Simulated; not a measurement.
# Simulated STM of Pb(111)-(2x2)-P, fcc site

What would an STM show on Pb(111)-(2x2)-P, fcc site at several biases?

Program: an electronic-structure code. Level of theory: plane-wave DFT, LDA, built-in PAW, in the first sound run; inputs show where later runs differ. Results are calculated unless marked as measured.

Report form: the programs' logs are mostly left out.

**1. Starting point**

The cell holds 17 atoms: 16 Pb and 1 P. Cell: a = 7.000 Å, b = 7.000 Å, c = 27.178 Å, α = 90.0°, β = 90.0°, γ = 60.0°. Vacuum lies along c.

**2. Relaxation**

The structure is relaxed first, because levels and dipoles at a surface follow the positions of the outer atoms.

input.yaml reads:

```yaml
crystal:
  lattice:
    - [7.0003571337, 0.0, 0.0]
    - [3.5001785669, 6.0624871134, 0.0]
    - [0.0, 0.0, 27.17776683]
  atoms:
    - { symbol: Pb, position: [0.0, 0.0, 0.3127556452] }
    - { symbol: Pb, position: [0.0, 0.5, 0.3127556452] }
    - { symbol: Pb, position: [0.5, 0.0, 0.3127556452] }
    - { symbol: Pb, position: [0.5, 0.5, 0.3127556452] }
    - { symbol: Pb, position: [0.16666667, 0.16666667, 0.4179108572] }
    - { symbol: Pb, position: [0.16666667, 0.66666667, 0.4179108572] }
    - { symbol: Pb, position: [0.66666667, 0.16666667, 0.4179108572] }
    - { symbol: Pb, position: [0.66666667, 0.66666667, 0.4179108572] }
    - { symbol: Pb, position: [0.33333333, 0.33333333, 0.5230660692] }
    - { symbol: Pb, position: [0.33333333, 0.83333333, 0.5230660692] }
    - { symbol: Pb, position: [0.83333333, 0.33333333, 0.5230660692] }
    - { symbol: Pb, position: [0.83333333, 0.83333333, 0.5230660692] }
    - { symbol: Pb, position: [0.0, 0.0, 0.6282212812] }
    - { symbol: Pb, position: [0.0, 0.5, 0.6282212812] }
    - { symbol: Pb, position: [0.5, 0.0, 0.6282212812] }
    - { symbol: Pb, position: [0.5, 0.5, 0.6282212812] }
    - { symbol: P, position: [0.1666666667, 0.1666666667, 0.6872443548] }
kpoints:
  mp_grid: { grid: [5, 5, 1] }
hamiltonian:
  xc: lda
scf:
  occupations: { method: fermi_dirac, width: 0.1 }
  convergence: { dr2_threshold: 1.0e-08 }
efield:
  axis: 3
  dipole_correction: true
  ramp_position: 0.97
  ramp_width: 0.06
relax:
  f_tol: 0.015
  max_steps: 90
  constraints: [{ sites: [0, 1, 2, 3, 4, 5, 6, 7] }]
output:
  write_potential: true
  write_density: true
  volumetric_format: npy
```

On the command line:

```
> dft run input.yaml --threads 4 --pin off --max-ram 12288MiB --backend cpu --events-out ev --progress --plain --runs-dir out
```

Wall time 73 s (4 threads of Intel Xeon Platinum 8488C (Sapphire Rapids), shared host); peak memory 3.1 GiB; 4.7 min of CPU time.

Step by step:

```csv
step,energy less that of the first step (eV),largest force component (eV/Å)
1,0.0000,0.6273
2,-0.1301,0.3517
3,-0.1717,0.0573
4,-0.1720,0.0647
5,-0.1742,0.0060
```

The run keeps the 6 symmetry operations that it works with, so distortions that break them were not tested.

The atoms that moved most (Å):

```csv
atom,dx,dy,dz,length
Pb12,0.000,0.000,-0.270,0.270
Pb16,0.000,0.000,-0.244,0.244
Pb13,-0.050,-0.029,-0.132,0.144
Pb15,0.050,-0.029,-0.132,0.144
Pb14,0.000,0.058,-0.132,0.144
P17,0.000,0.000,-0.110,0.110
Pb9,0.008,0.005,-0.025,0.026
Pb10,0.000,-0.009,-0.025,0.026
```

The relaxed structure:

```cif
data_structure
_symmetry_space_group_name_H-M 'P 1'
_symmetry_Int_Tables_number 1
_cell_length_a 7.0004
_cell_length_b 7.0004
_cell_length_c 27.1778
_cell_angle_alpha 90.000
_cell_angle_beta 90.000
_cell_angle_gamma 60.000
_cell_volume 1153.41
loop_
_atom_site_label
_atom_site_type_symbol
_atom_site_fract_x
_atom_site_fract_y
_atom_site_fract_z
_atom_site_occupancy
Pb1 Pb 0.00000 0.00000 0.31276 1
Pb2 Pb 0.00000 0.50000 0.31276 1
Pb3 Pb 0.50000 0.00000 0.31276 1
Pb4 Pb 0.50000 0.50000 0.31276 1
Pb5 Pb 0.16667 0.16667 0.41791 1
Pb6 Pb 0.16667 0.66667 0.41791 1
Pb7 Pb 0.66667 0.16667 0.41791 1
Pb8 Pb 0.66667 0.66667 0.41791 1
Pb9 Pb 0.33411 0.33411 0.52216 1
Pb10 Pb 0.33411 0.83177 0.52216 1
Pb11 Pb 0.83177 0.33411 0.52216 1
Pb12 Pb 0.83333 0.83333 0.51314 1
Pb13 Pb 0.99524 0.99524 0.62338 1
Pb14 Pb 0.99524 0.50953 0.62338 1
Pb15 Pb 0.50953 0.99524 0.62338 1
Pb16 Pb 0.50000 0.50000 0.61925 1
P17 P 0.16667 0.16667 0.68318 1
```

Numbers from this step:

| Property | Result |
| --- | --- |
| energy at zero smearing | -186360.5892 eV |
| work function, upper face | 4.941 eV |
| work function, lower face | 4.143 eV |
| dipole along the normal | -0.1872 e·Å |
| step between the vacuum levels | 0.7980 eV |

The relaxation took 5 steps and lowered the energy by 0.17 eV; the largest force on the free atoms ends at 0.0060 eV/Å.

The work function of the upper face is 4.94 eV.

**3. Images and spectra**

This step: plane-wave DFT, LDA, built-in PAW; Tersoff-Hamann images.

In the Tersoff-Hamann model the current follows the density of the states between the Fermi level and the bias, at the tip's place. That density is a faint tail, so the mesh is dense, empty bands are added and converged tightly, and narrow windows give the spectrum.

input.yaml reads:

```yaml
crystal:
  lattice:
    - [7.0003571337, 0.0, 0.0]
    - [3.5001785669, 6.0624871134, 0.0]
    - [0.0, 0.0, 27.17776683]
  atoms:
    - { symbol: Pb, position: [0.0, 0.0, 0.3127556452] }
    - { symbol: Pb, position: [0.0, 0.5, 0.3127556452] }
    - { symbol: Pb, position: [0.5, 0.0, 0.3127556452] }
    - { symbol: Pb, position: [0.5, 0.5, 0.3127556452] }
    - { symbol: Pb, position: [0.1666666667, 0.1666666667, 0.4179108572] }
    - { symbol: Pb, position: [0.1666666667, 0.6666666667, 0.4179108572] }
    - { symbol: Pb, position: [0.6666666667, 0.1666666667, 0.4179108572] }
    - { symbol: Pb, position: [0.6666666667, 0.6666666667, 0.4179108572] }
    - { symbol: Pb, position: [0.3341138418, 0.3341138418, 0.5221631008] }
    - { symbol: Pb, position: [0.3341138418, 0.8317723164, 0.5221631008] }
    - { symbol: Pb, position: [0.8317723164, 0.3341138418, 0.5221631008] }
    - { symbol: Pb, position: [0.8333333333, 0.8333333333, 0.5131434334] }
    - { symbol: Pb, position: [-0.0047646317, -0.0047646317, 0.6233809203] }
    - { symbol: Pb, position: [-0.0047646317, 0.5095292634, 0.6233809203] }
    - { symbol: Pb, position: [0.5095292634, -0.0047646317, 0.6233809203] }
    - { symbol: Pb, position: [0.5, 0.5, 0.6192452985] }
    - { symbol: P, position: [0.1666666667, 0.1666666667, 0.6831840984] }
kpoints:
  mp_grid: { grid: [12, 12, 1] }
hamiltonian:
  xc: lda
scf:
  occupations: { method: fermi_dirac, width: 0.05 }
  convergence: { dr2_threshold: 1.0e-09 }
  n_extra_bands: 33
efield:
  axis: 3
  dipole_correction: true
  ramp_position: 0.97
  ramp_width: 0.06
output:
  band_densities:
    - { e_range: [-0.1, 0] }
    - { e_range: [-0.5, 0] }
    - { e_range: [-1.0, 0] }
    - { e_range: [0, 0.1] }
    - { e_range: [0, 0.5] }
    - { e_range: [0, 1.0] }
    - { e_range: [-2.0, -1.8] }
    - { e_range: [-1.8, -1.6] }
    - { e_range: [-1.6, -1.4] }
    - { e_range: [-1.4, -1.2] }
    - { e_range: [-1.2, -1.0] }
    - { e_range: [-1.0, -0.8] }
    - { e_range: [-0.8, -0.6] }
    - { e_range: [-0.6, -0.4] }
    - { e_range: [-0.4, -0.2] }
    - { e_range: [-0.2, 0.0] }
    - { e_range: [0.0, 0.2] }
    - { e_range: [0.2, 0.4] }
    - { e_range: [0.4, 0.6] }
    - { e_range: [0.6, 0.8] }
    - { e_range: [0.8, 1.0] }
    - { e_range: [1.0, 1.2] }
    - { e_range: [1.2, 1.4] }
    - { e_range: [1.4, 1.6] }
    - { e_range: [1.6, 1.8] }
    - { e_range: [1.8, 2.0] }
  band_residual_tolerance: 0.0001
  dos: { projected: true, e_range: [-5, 4] }
  write_potential: true
  write_density: true
  volumetric_format: npy
```

It took 1.7 min on 4 threads; peak memory 5.3 GiB; 6.5 min of CPU time.

This step gave:

* energy at zero smearing: -186360.6179 eV
* work function, upper face: 4.909 eV
* work function, lower face: 4.106 eV
* dipole along the normal: -0.1884 e·Å
* decay constant at -0.1 V: 1.301 Å⁻¹
* decay constant at -0.5 V: 1.293 Å⁻¹
* decay constant at -1 V: 1.326 Å⁻¹
* decay constant at +0.1 V: 1.245 Å⁻¹
* decay constant at +0.5 V: 1.233 Å⁻¹
* decay constant at +1 V: 1.157 Å⁻¹
* step between the vacuum levels: 0.8032 eV

Tip height over the top atom over a1 and a2. Constant current at the density 4.828e-07 e/Å^3, sample bias +0.1 V.

Ten even steps from '0' (2.62 Å) to '9' (3.91 Å):
```
678888998888765443223445
567788888887765443222344
456677788777665443222234
345566777776655433221223
334455666666554433222222
233344555555544333222222
333333344444433333333333
333322223333322223333444
444332222111122223344444
555443221100011223445555
666554322100001223455666
777665543100000134556677
888776654310000134566778
888887765431000134567788
999988776543111134567788
999998887654321234567888
999999988765422224567889
999999998776532223567789
999999998876543223456788
999999999887654323456788
999999999987654333345678
899999999988765433345678
889999999988765433334567
788999999988765433233456
```
Columns: a1 from 0 to 0.958; rows upwards: a2 from 0 to 0.958.

Tip height over the top atom over a1 and a2. Constant current at the density 2.422e-06 e/Å^3, sample bias +0.5 V.

Ten even steps from '_' (2.78 Å) to '@' (3.92 Å):
```
****##%%%%%%%%%%%%%%%%##****++==----::::----==++
++****######%%%%%%######****++==----::::::----==
==++++****############****++++==----::::::::----
--====++++**************++++====----::::::::::--
::----====++++++++++++++++====----::::::::::::::
::::--------==============--------::::::::::::::
::::::::::--------------------::::::::::--------
------::::::::::::::::::::::::::::::------------
====----::::::................::::::----========
++++====----::....__________....::----====++++++
****++++==----::..____________..::----==++++****
********++++==--::..__________..::--==++++******
########****++==--::..________..::--==++****####
%%%%%%%%####**++==--::..______..::--==++**####%%
%%%%%%%%%%####**++==--::..____..::--==++**####%%
@@@@@@@@@@%%%%##**++==--::......::--==++**##%%%%
@@@@@@@@@@@@%%%%##**++==--::....::--==++**##%%%%
@@@@@@@@@@@@@@%%%%##**++==--::::::--==++**##%%%%
@@@@@@@@@@@@@@@@%%####**++----::::----++**####%%
@@@@@@@@@@@@@@@@@@%%##**++==--::::::--==++**##%%
%%@@@@@@@@@@@@@@@@%%%%##**++==--::::--==++**##%%
%%%%@@@@@@@@@@@@@@%%%%##**++==----::----==++**##
##%%%%@@@@@@@@@@@@%%%%##****++==--::::--==++****
**##%%%%@@@@@@@@@@%%%%##****++==--::::::--==++**
```
Columns: a1 from 0 to 0.958; rows upwards: a2 from 0 to 0.958.

Tip height over the top atom over a1 and a2. Constant current at the density 3.427e-07 e/Å^3, sample bias -0.1 V.

Values in Å, 12 rows by 16 columns, each cell a mean:
```
3.51 3.58 3.65 3.68 3.70 3.69 3.67 3.63 3.55 3.48 3.37 3.31 3.27 3.28 3.33 3.41
3.37 3.43 3.50 3.54 3.57 3.58 3.57 3.54 3.49 3.43 3.36 3.31 3.27 3.26 3.28 3.31
3.28 3.30 3.33 3.36 3.39 3.41 3.41 3.40 3.37 3.34 3.30 3.28 3.27 3.27 3.27 3.27
3.30 3.27 3.25 3.23 3.22 3.22 3.22 3.22 3.22 3.22 3.23 3.25 3.28 3.30 3.32 3.32
3.41 3.37 3.31 3.24 3.17 3.12 3.08 3.07 3.08 3.11 3.17 3.23 3.31 3.37 3.41 3.42
3.55 3.53 3.47 3.39 3.27 3.17 3.07 3.02 3.01 3.04 3.13 3.23 3.35 3.44 3.52 3.55
3.67 3.67 3.63 3.57 3.46 3.34 3.19 3.09 3.03 3.04 3.12 3.23 3.39 3.49 3.59 3.64
3.73 3.74 3.73 3.70 3.62 3.53 3.38 3.25 3.12 3.09 3.13 3.24 3.40 3.52 3.63 3.69
3.75 3.77 3.77 3.76 3.72 3.66 3.55 3.43 3.27 3.18 3.17 3.23 3.38 3.51 3.63 3.70
3.75 3.77 3.78 3.78 3.77 3.73 3.66 3.56 3.42 3.30 3.22 3.24 3.34 3.46 3.60 3.69
3.72 3.76 3.78 3.78 3.77 3.76 3.71 3.64 3.52 3.41 3.29 3.26 3.30 3.39 3.53 3.63
3.64 3.70 3.74 3.75 3.76 3.75 3.71 3.66 3.56 3.47 3.35 3.29 3.28 3.32 3.43 3.53
```
Columns: a1 from 0 to 0.958; rows upwards: a2 from 0 to 0.958.

Tip height over the top atom over a1 and a2. Constant current at the density 2.249e-06 e/Å^3, sample bias -0.5 V.

Ten even steps from '_' (2.96 Å) to '@' (3.99 Å):
```
==++**####%%%%%%%%####**++==--::..________..::--
--==++****##########****++==--::..__________..::
::----==++++********++++==----::..____________..
....::--====++++++++++====--::....______________
____..::::------====------::::..________________
________....::::::::::::::....__________________
____________................____________________
..______________________________________........
::....________________________________....::::::
----::::..__________________________..::::------
====----::....____________________....::----====
++++++====--::..__________________..::--====++++
********++==--::..________________..::--==++****
########**++++--::..______________..::--++++**##
%%%%%%%%####**++==::..____________..::==++**####
%%%%%%%%%%%%##**++==::..__________..::==++**##%%
%%@@@@@@@@%%%%##**++--::..________..::--++**##%%
%%@@@@@@@@@@%%%%##**++--::..______..::--++**##%%
%%@@@@@@@@@@@@%%%%##++==--..________..--==++##%%
%%@@@@@@@@@@@@@@%%##**++==::..______..::==++**##
%%%%@@@@@@@@@@@@%%%%##**==--::________::--==**##
##%%%%@@@@@@@@@@%%%%##**++--::..______..::--++**
**##%%%%@@@@@@@@%%%%##**++==--..________..--==++
++**##%%%%%%%%%%%%%%##**++==--::..______..::--==
```
Columns: a1 from 0 to 0.958; rows upwards: a2 from 0 to 0.958.

Density over a1 and a2. Constant height 3.5 Å over the top atom, sample bias +0.1 V.

Values in units of 1e-6 e/Å³, 12 rows by 16 columns, each cell a mean:
```
0.5 0.6 0.8 0.9 1.0 0.9 0.9 0.7 0.5 0.4 0.3 0.2 0.2 0.2 0.2 0.3
0.3 0.3 0.5 0.5 0.6 0.6 0.6 0.6 0.4 0.4 0.3 0.2 0.1 0.1 0.2 0.2
0.2 0.2 0.3 0.3 0.3 0.4 0.4 0.4 0.3 0.3 0.2 0.2 0.2 0.1 0.1 0.2
0.2 0.2 0.2 0.2 0.2 0.2 0.2 0.2 0.2 0.2 0.2 0.2 0.2 0.2 0.2 0.2
0.3 0.3 0.2 0.2 0.2 0.1 0.1 0.1 0.1 0.1 0.2 0.2 0.2 0.3 0.3 0.3
0.5 0.5 0.4 0.3 0.2 0.2 0.1 0.1 0.1 0.1 0.2 0.2 0.3 0.4 0.5 0.5
0.8 0.8 0.7 0.6 0.4 0.3 0.2 0.1 0.1 0.1 0.2 0.2 0.3 0.5 0.6 0.8
1.1 1.1 1.1 1.0 0.7 0.5 0.3 0.2 0.2 0.1 0.2 0.2 0.4 0.5 0.8 0.9
1.2 1.3 1.3 1.3 1.1 0.8 0.6 0.4 0.2 0.2 0.2 0.2 0.3 0.5 0.8 1.0
1.2 1.4 1.4 1.4 1.3 1.1 0.8 0.6 0.4 0.2 0.2 0.2 0.3 0.4 0.7 0.9
1.0 1.2 1.4 1.4 1.4 1.2 1.0 0.8 0.5 0.3 0.2 0.2 0.2 0.3 0.5 0.7
0.7 0.9 1.1 1.2 1.2 1.2 1.0 0.8 0.6 0.4 0.2 0.2 0.2 0.2 0.3 0.5
```
Columns: a1 from 0 to 0.958; rows upwards: a2 from 0 to 0.958.

Local density of states 4 A over the top atom against energy, zero at the Fermi level; values in e/(Å³ eV):

```csv
energy (eV),mean over the cell,over P (atom 17),over Pb (atom 13)
-1.90,1.5e-6,7.1e-6,1.7e-6
-1.70,1.6e-6,6.4e-6,1.7e-6
-1.50,2.6e-6,1.1e-5,2.9e-6
-1.30,2.0e-6,6.9e-6,2.4e-6
-1.10,2.7e-6,1.1e-5,3.0e-6
-0.90,8.1e-6,3.6e-5,9.0e-6
-0.70,3.6e-6,1.9e-5,3.6e-6
-0.50,1.4e-6,6.5e-6,1.6e-6
-0.30,1.1e-6,3.5e-6,1.2e-6
-0.10,1.1e-6,3.6e-6,1.3e-6
-0.05,9.3e-7,1.9e-6,1.2e-6
0.05,1.4e-6,3.8e-6,1.7e-6
0.10,8.2e-7,2.2e-6,1.0e-6
0.30,1.9e-6,5.4e-6,2.3e-6
0.50,3.1e-6,7.7e-6,3.8e-6
0.70,4.3e-6,1.4e-5,4.8e-6
0.90,6.7e-6,2.3e-5,7.1e-6
1.10,1.0e-5,3.8e-5,1.1e-5
1.30,9.4e-6,3.9e-5,9.0e-6
1.50,7.5e-6,1.2e-5,7.8e-6
1.70,1.5e-5,2.7e-5,1.6e-5
1.90,1.1e-5,2.0e-5,1.1e-5
```

States from -1 to 0 eV. Planar mean of the window's density against height over the top atom:

```csv
height over the top atom (Å),planar mean of the window's density (e/Å³)
1.50,0.00213
1.75,0.00115
2.00,6.1e-4
2.25,3.2e-4
2.50,1.6e-4
2.75,8.5e-5
3.00,4.4e-5
3.25,2.3e-5
3.50,1.2e-5
3.75,6.0e-6
4.00,3.1e-6
4.25,1.6e-6
4.50,8.2e-7
4.75,4.2e-7
5.00,2.2e-7
5.25,1.1e-7
5.50,5.9e-8
5.75,3.1e-8
6.00,1.6e-8
6.25,8.5e-9
6.50,4.5e-9
6.75,2.4e-9
7.00,1.4e-9
```

Projected DOS per atom over height of the atomic layer and energy from the Fermi level. Layers: Pb4 Pb4 Pb4 Pb4 P from below.

Values in states/eV, 22 rows by 5 columns, each cell a mean:
```
0.51 0.54 0.62 0.62 0.57
0.65 0.68 0.62 0.71 0.65
0.81 0.83 0.68 0.83 0.38
0.80 0.73 0.63 0.76 0.37
0.70 0.66 0.65 0.62 0.31
0.89 0.69 0.69 0.62 0.46
0.83 0.66 0.59 0.57 0.46
0.80 0.58 0.58 0.60 0.41
0.64 0.46 0.49 0.45 0.43
0.52 0.36 0.38 0.40 0.39
0.63 0.43 0.46 0.49 0.51
0.74 0.50 0.64 0.66 1.61
0.54 0.41 0.43 0.48 1.17
0.56 0.52 0.41 0.48 1.07
0.83 0.79 0.73 0.64 0.95
0.60 0.84 0.75 0.57 0.76
0.47 0.62 0.60 0.60 1.03
0.23 0.33 0.36 0.40 0.58
0.06 0.18 0.23 0.15 0.14
0.03 0.07 0.09 0.05 0.04
0.00 0.00 0.00 0.00 0.00
0.00 0.00 0.00 0.00 0.00
```
Columns: height of the atomic layer (Å) from 8.5 to 18.6 (not evenly spaced); rows upwards: energy from the Fermi level (eV) from -4.97 to 3.92.

Band density in the ca plane at fractional y = 0.167, with atoms of Pb and P within 0.2 Å of it.

Ten steps, logarithmic in the rise over the least value, from '0' (0.00 × 1e-3 Å⁻³) to '9' (6.60 × 1e-3 Å⁻³), each cell a mean:
```
55567766556777776777666666643210000000000000
55556665556777777777766555432100000000000000
65556665456788776677776543321000000000000000
55566665456777765667776543210000000000000000
55666665445677655566776543210000000000000000
55666655434666544456666543210000000000000000
55666655434566544456666543210000000000000000
55666665445676654556776543210000000000000000
55566665456777765567776543210000000000000000
65556665456788776677776543221000000000000000
55556665556777777777766554432100000000000000
55566765556777776777665666543100000000000000
55677776556677666666666788764210000000000000
45677766545666655555557999864210000000000000
35666755444555544444457899864210000000000000
34655644334555444333457755664210000000000000
35656754334555444444457888864210000000000000
45666666545666555555557999864210000000000000
45677776556676666666656888764210000000000000
```
Columns run along c (16.0 Å, from fractional 0.36 to 0.95 of the cell), rows up along a (7.0 Å). Atoms in or near the plane, at fractional coordinates: Pb at (0.42, 0.17), Pb at (0.42, 0.67), P at (0.68, 0.17).

[end of part 1 of 2]

[Logs are printed without paths, hosts, clocks, repeated set-up lines and the standing remarks that a program may print on its own settings, such as how far it seeks lower states.]

[Hosts, paths, dates, database ids (printed as entryN), source tags and the programs' standing remarks are cut or masked in the printed files.]
